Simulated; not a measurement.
# Simulated STM of Ag(110)-(1x2)-P, shortbridge site, part 4 of 4

Wanted: filled- and empty-state images of Ag(110)-(1x2)-P, shortbridge site.

Plane-wave DFT, PBE, built-in PAW (the session's first sound run).

So far, work function, upper face (eV): step 2 (relaxing the slab, PBE) 5.23; step 3 (band densities for the images, PBE) 5.22; step 4 (another functional: hamiltonian.xc = "lda") 5.43; step 5 (another functional: hamiltonian.xc = "r2scan") 5.36.

**7. A changed input**

Level of this step: plane-wave DFT, PBE, built-in PAW; Tersoff-Hamann images.

Another changed input: it repeats the earlier run that gave the images with scf.mixing.preconditioner to kerker_dos and basis.ecutrho_ratio to 12; its output block differs too.

Input file input.yaml:

```yaml
crystal:
  lattice:
    - [8.18, 0.0, 0.0]
    - [0.0, 2.8920667351, 0.0]
    - [0.0, 0.0, 24.9086106999]
  atoms:
    - { symbol: Ag, position: [0.0, 0.0, 0.3412474546] }
    - { symbol: Ag, position: [0.5, 0.0, 0.3412474546] }
    - { symbol: Ag, position: [0.25, 0.5, 0.3993010083] }
    - { symbol: Ag, position: [0.75, 0.5, 0.3993010083] }
    - { symbol: Ag, position: [0.0, 0.0, 0.4607985528] }
    - { symbol: Ag, position: [0.5, 0.0, 0.4596071679] }
    - { symbol: Ag, position: [0.2500919562, 0.5, 0.5195871274] }
    - { symbol: Ag, position: [0.7499080438, 0.5, 0.5195871274] }
    - { symbol: Ag, position: [0.0, 0.0, 0.5795329991] }
    - { symbol: Ag, position: [0.5, 0.0, 0.5763200695] }
    - { symbol: P, position: [0.0, 0.5, 0.6599193889] }
kpoints:
  mp_grid: { grid: [8, 20, 1] }
hamiltonian:
  xc: pbe
scf:
  occupations: { method: fermi_dirac, width: 0.05 }
  convergence: { dr2_threshold: 1.0e-09 }
  n_extra_bands: 23
  mixing: { preconditioner: kerker_dos }
efield:
  axis: 3
  dipole_correction: true
  ramp_position: 0.97
  ramp_width: 0.06
output:
  band_densities: [{ e_range: [-0.5, 0] }, { e_range: [0, 0.5] }]
  write_potential: true
  write_density: true
  volumetric_format: npy
basis:
  ecutrho_ratio: 12
```

The run is started by

```bash
$ dft run input.yaml --threads 4 --pin off --max-ram 12288MiB --backend cpu --events-out ev --progress --plain --runs-dir out
```

Numbers of over 12 decimals in the logs are rounded to 6 here.

The log of the run:

```text
[...]
Crystal: 11 atoms, lattice volume = 589.266 Å³
Basis set: ecut = 420 eV, 11501 PW (Γ)
Bands: 121, of which v1, the nominal top of the filled ones, is band 98 counted from 1 (97 counted from 0)
Symmetry: 4 space group operations
[...]
k-points: 55 of 160
[...]
SCF iter   1: F=—  HF=-76657.424051 eV  |F-HF|=—  |Δ(HF+E_count)|=         —  Δρ=2.30e-3  dr2=3.77e-1  ethr=1.77e-3  p=-0.117 e·Å  D=-3.60e-2 V/Å  ΔV_dip=0.90 eV  dr2_dipole=8.16e-2  V_vac-E_F(+/−)=4.99/4.10 eV  ⟨swp⟩=8.1  Hψ=29803  notcnv=0  defer=407
[...]
SCF iter  33: F=-76657.416791 eV  HF=-76657.416791 eV  |F-HF|=9.02e-10  |Δ(HF+E_count)|=  2.91e-11  Δρ=1.11e-7  dr2=6.78e-10  ethr=1.00e-12  p=-0.135 e·Å  D=-4.15e-2 V/Å  ΔV_dip=1.03 eV  dr2_dipole=5.49e-13  V_vac-E_F(+/−)=5.22/4.19 eV  ⟨swp⟩=6.4  Hψ=17493  notcnv=0
SCF 1 converged in 33 iterations: F = -76657.416791 eV  dr2 = 6.78e-10
[...]
SCF converged after 33 iterations
Stability not checked: this state was not tested for a lower state beside it, because the mixer in use, unlike msr1, does not test its closes by its own steps (another_mixer; see scf.mixing.algorithm and scf.lower_state_search)
[...]
Free energy (F): -76657.416791 eV
[...]
Internal energy: -76657.374805 eV  (E = F + TS)
E sigma→0 (E₀):  -76657.395798 eV
Entropy (-TS):   -0.041986 eV (-3.817 meV/atom)
Fermi energy:    2.081957 eV
Dipole field:    D = -0.041545 V/Å  (p = -0.135292 e·Å, saw-weighted, corrected)
Work function:   Φ+ = 5.2238 eV   Φ− = 4.1890 eV
[...]
--- Band table (eV; the first three rows and the last of 55) ---
  k-point 0: bands = [... 94 lower, -0.7206, -0.1571, 0.1779, 0.3375, 1.3257, 1.4554, 2.7176, 2.8423, ... 19 higher]
  k-point 1: bands = [... 94 lower, -0.6275, -0.0714, 0.2752, 0.4264, 1.3895, 1.5312, 2.8133, 2.8917, ... 19 higher]
  k-point 2: bands = [... 94 lower, -0.4171, 0.0937, 0.5250, 0.6448, 1.5746, 1.7266, 3.0358, 3.0913, ... 19 higher]
  k-point 54: bands = [... 94 lower, 2.2383, 2.2502, 2.7166, 2.7781, 3.6324, 3.6404, 3.7985, 4.4553, ... 19 higher]
--- Band densities, each state counted as filled ---
  window                                       electrons  max residual (eV)  cut levels
  e_range: [-0.5, 0]                            1.850000             1.1e-6           0
  e_range: [0, 0.5]                             2.312500             3.2e-6           0
```

Run time: 3.2 min. Hardware: 4 threads of Intel Xeon Platinum 8375C at 2.90GHz (Ice Lake), shared host; peak memory 4.8 GiB.

Numbers from this step:

```
energy at zero smearing        : -76657.3958 eV
work function, upper face      : 5.224 eV
work function, lower face      : 4.189 eV
dipole along the normal        : -0.1353 e·Å
decay constant at -0.5 V       : 1.310 Å⁻¹
decay constant at +0.5 V       : 1.301 Å⁻¹
step between the vacuum levels : 1.035 eV
```

Tip height over the top atom over a1 and a2. Constant current at the density 9.403e-06 e/Å^3, sample bias -0.5 V.

Ten even steps from '0' (1.96 Å) to '9' (3.87 Å):
```
999987764310001346778999
999988764310001346788999
999988764310001346788999
999988765310001356788999
999988765310001356788999
999988765310001356788999
999988765320002356788999
999988765320002356788999
999988765320002356788999
999988765320002356788999
999988765320002356788999
999988765310001356788999
999988765310001356788999
999988765310001356788999
999988764310001346788999
999988764310001346788999
999987764310001346778999
999987764310001346778999
```
Columns: a1 from 0 to 0.958; rows upwards: a2 from 0 to 0.944.

Tip height over the top atom over a1 and a2. Constant current at the density 9.364e-06 e/Å^3, sample bias +0.5 V.

Values in Å, 12 rows by 16 columns, each cell a mean:
```
3.79 3.76 3.65 3.51 3.25 2.94 2.40 1.98 1.85 2.06 2.63 3.02 3.37 3.55 3.70 3.77
3.80 3.77 3.67 3.53 3.27 2.97 2.44 2.01 1.88 2.10 2.67 3.05 3.39 3.57 3.72 3.78
3.83 3.80 3.70 3.56 3.31 3.01 2.50 2.07 1.92 2.17 2.72 3.09 3.42 3.60 3.75 3.81
3.84 3.81 3.72 3.59 3.34 3.05 2.54 2.12 1.95 2.21 2.76 3.13 3.45 3.63 3.77 3.83
3.86 3.83 3.74 3.61 3.36 3.08 2.58 2.15 1.98 2.25 2.80 3.16 3.47 3.65 3.78 3.84
3.87 3.84 3.74 3.62 3.37 3.09 2.60 2.17 1.99 2.27 2.81 3.16 3.48 3.65 3.79 3.85
3.86 3.83 3.74 3.61 3.36 3.08 2.59 2.16 1.99 2.26 2.80 3.16 3.48 3.65 3.79 3.84
3.85 3.82 3.73 3.60 3.35 3.06 2.56 2.13 1.97 2.23 2.78 3.14 3.46 3.64 3.77 3.83
3.83 3.80 3.70 3.57 3.31 3.02 2.51 2.08 1.93 2.18 2.73 3.10 3.43 3.61 3.75 3.81
3.81 3.78 3.68 3.54 3.28 2.98 2.46 2.04 1.89 2.13 2.69 3.07 3.40 3.58 3.73 3.79
3.79 3.76 3.66 3.52 3.25 2.94 2.40 1.99 1.86 2.07 2.64 3.03 3.37 3.56 3.71 3.77
3.78 3.75 3.65 3.51 3.24 2.93 2.38 1.97 1.84 2.05 2.62 3.01 3.36 3.55 3.70 3.76
```
Columns: a1 from 0 to 0.958; rows upwards: a2 from 0 to 0.944.

```tsv
quantity	this run	earlier run	difference
work function, upper face (eV)	5.224	5.224	1.0e-4
work function, lower face (eV)	4.189	4.189	-9.5e-5
dipole along the normal (e·Å)	-0.1353	-0.1353	-2.6e-5
decay constant at -0.5 V (Å⁻¹)	1.310	1.311	-0.0011
corrugation at -0.5 V, setpoint from 3.5 Å (Å)	1.913	1.911	0.0025
decay constant at +0.5 V (Å⁻¹)	1.301	1.302	-0.0011
corrugation at +0.5 V, setpoint from 3.5 Å (Å)	2.050	2.048	0.0022
```

Nothing in the table moves by 0.01 in its unit (for the dipole 0.5 % and 5e-5 e·Å). The run took 33 SCF cycles against 10.

**8. What came out**

* work function: 5.22 eV
* filled states, sample bias -0.1 V, setpoint the mean density at 3.5 Å: corrugation 2.2 Å, highest over P
* filled states, sample bias -0.5 V, setpoint the mean density at 3.5 Å: corrugation 1.9 Å, highest over P
* filled states, sample bias -1 V, setpoint the mean density at 3.5 Å: corrugation 1.8 Å, highest over P
* empty states, sample bias +0.1 V, setpoint the mean density at 3.5 Å: corrugation 2.3 Å, highest over P
* empty states, sample bias +0.5 V, setpoint the mean density at 3.5 Å: corrugation 2.0 Å, highest over P
* empty states, sample bias +1 V, setpoint the mean density at 3.5 Å: corrugation 1.6 Å, highest over P

In words: The bright spots lie over P in the filled states and over P in the empty states, with corrugations from 1.6 to 2.3 Å. Between 3 and 5 Å the density falls as exp(−2κz) with κ from 1.28 to 1.32 Å⁻¹, so the current drops by a factor of 13 to 14 per ångström. Windows of 0.1 eV or less hold few states of the mesh, so their images are sensitive to sampling. The Tersoff-Hamann model takes an s-wave tip and leaves out forces between tip and sample. The in-plane cell was held at the value typed in, not relaxed. Spin-orbit coupling is left out, which matters for the bands of elements this heavy.

[Logs are printed without paths, hosts, clocks, repeated set-up lines and the standing remarks that a program may print on its own settings, such as how far it seeks lower states.]

[Hosts, paths, dates, database ids (printed as entryN), source tags and the programs' standing remarks are cut or masked in the printed files.]
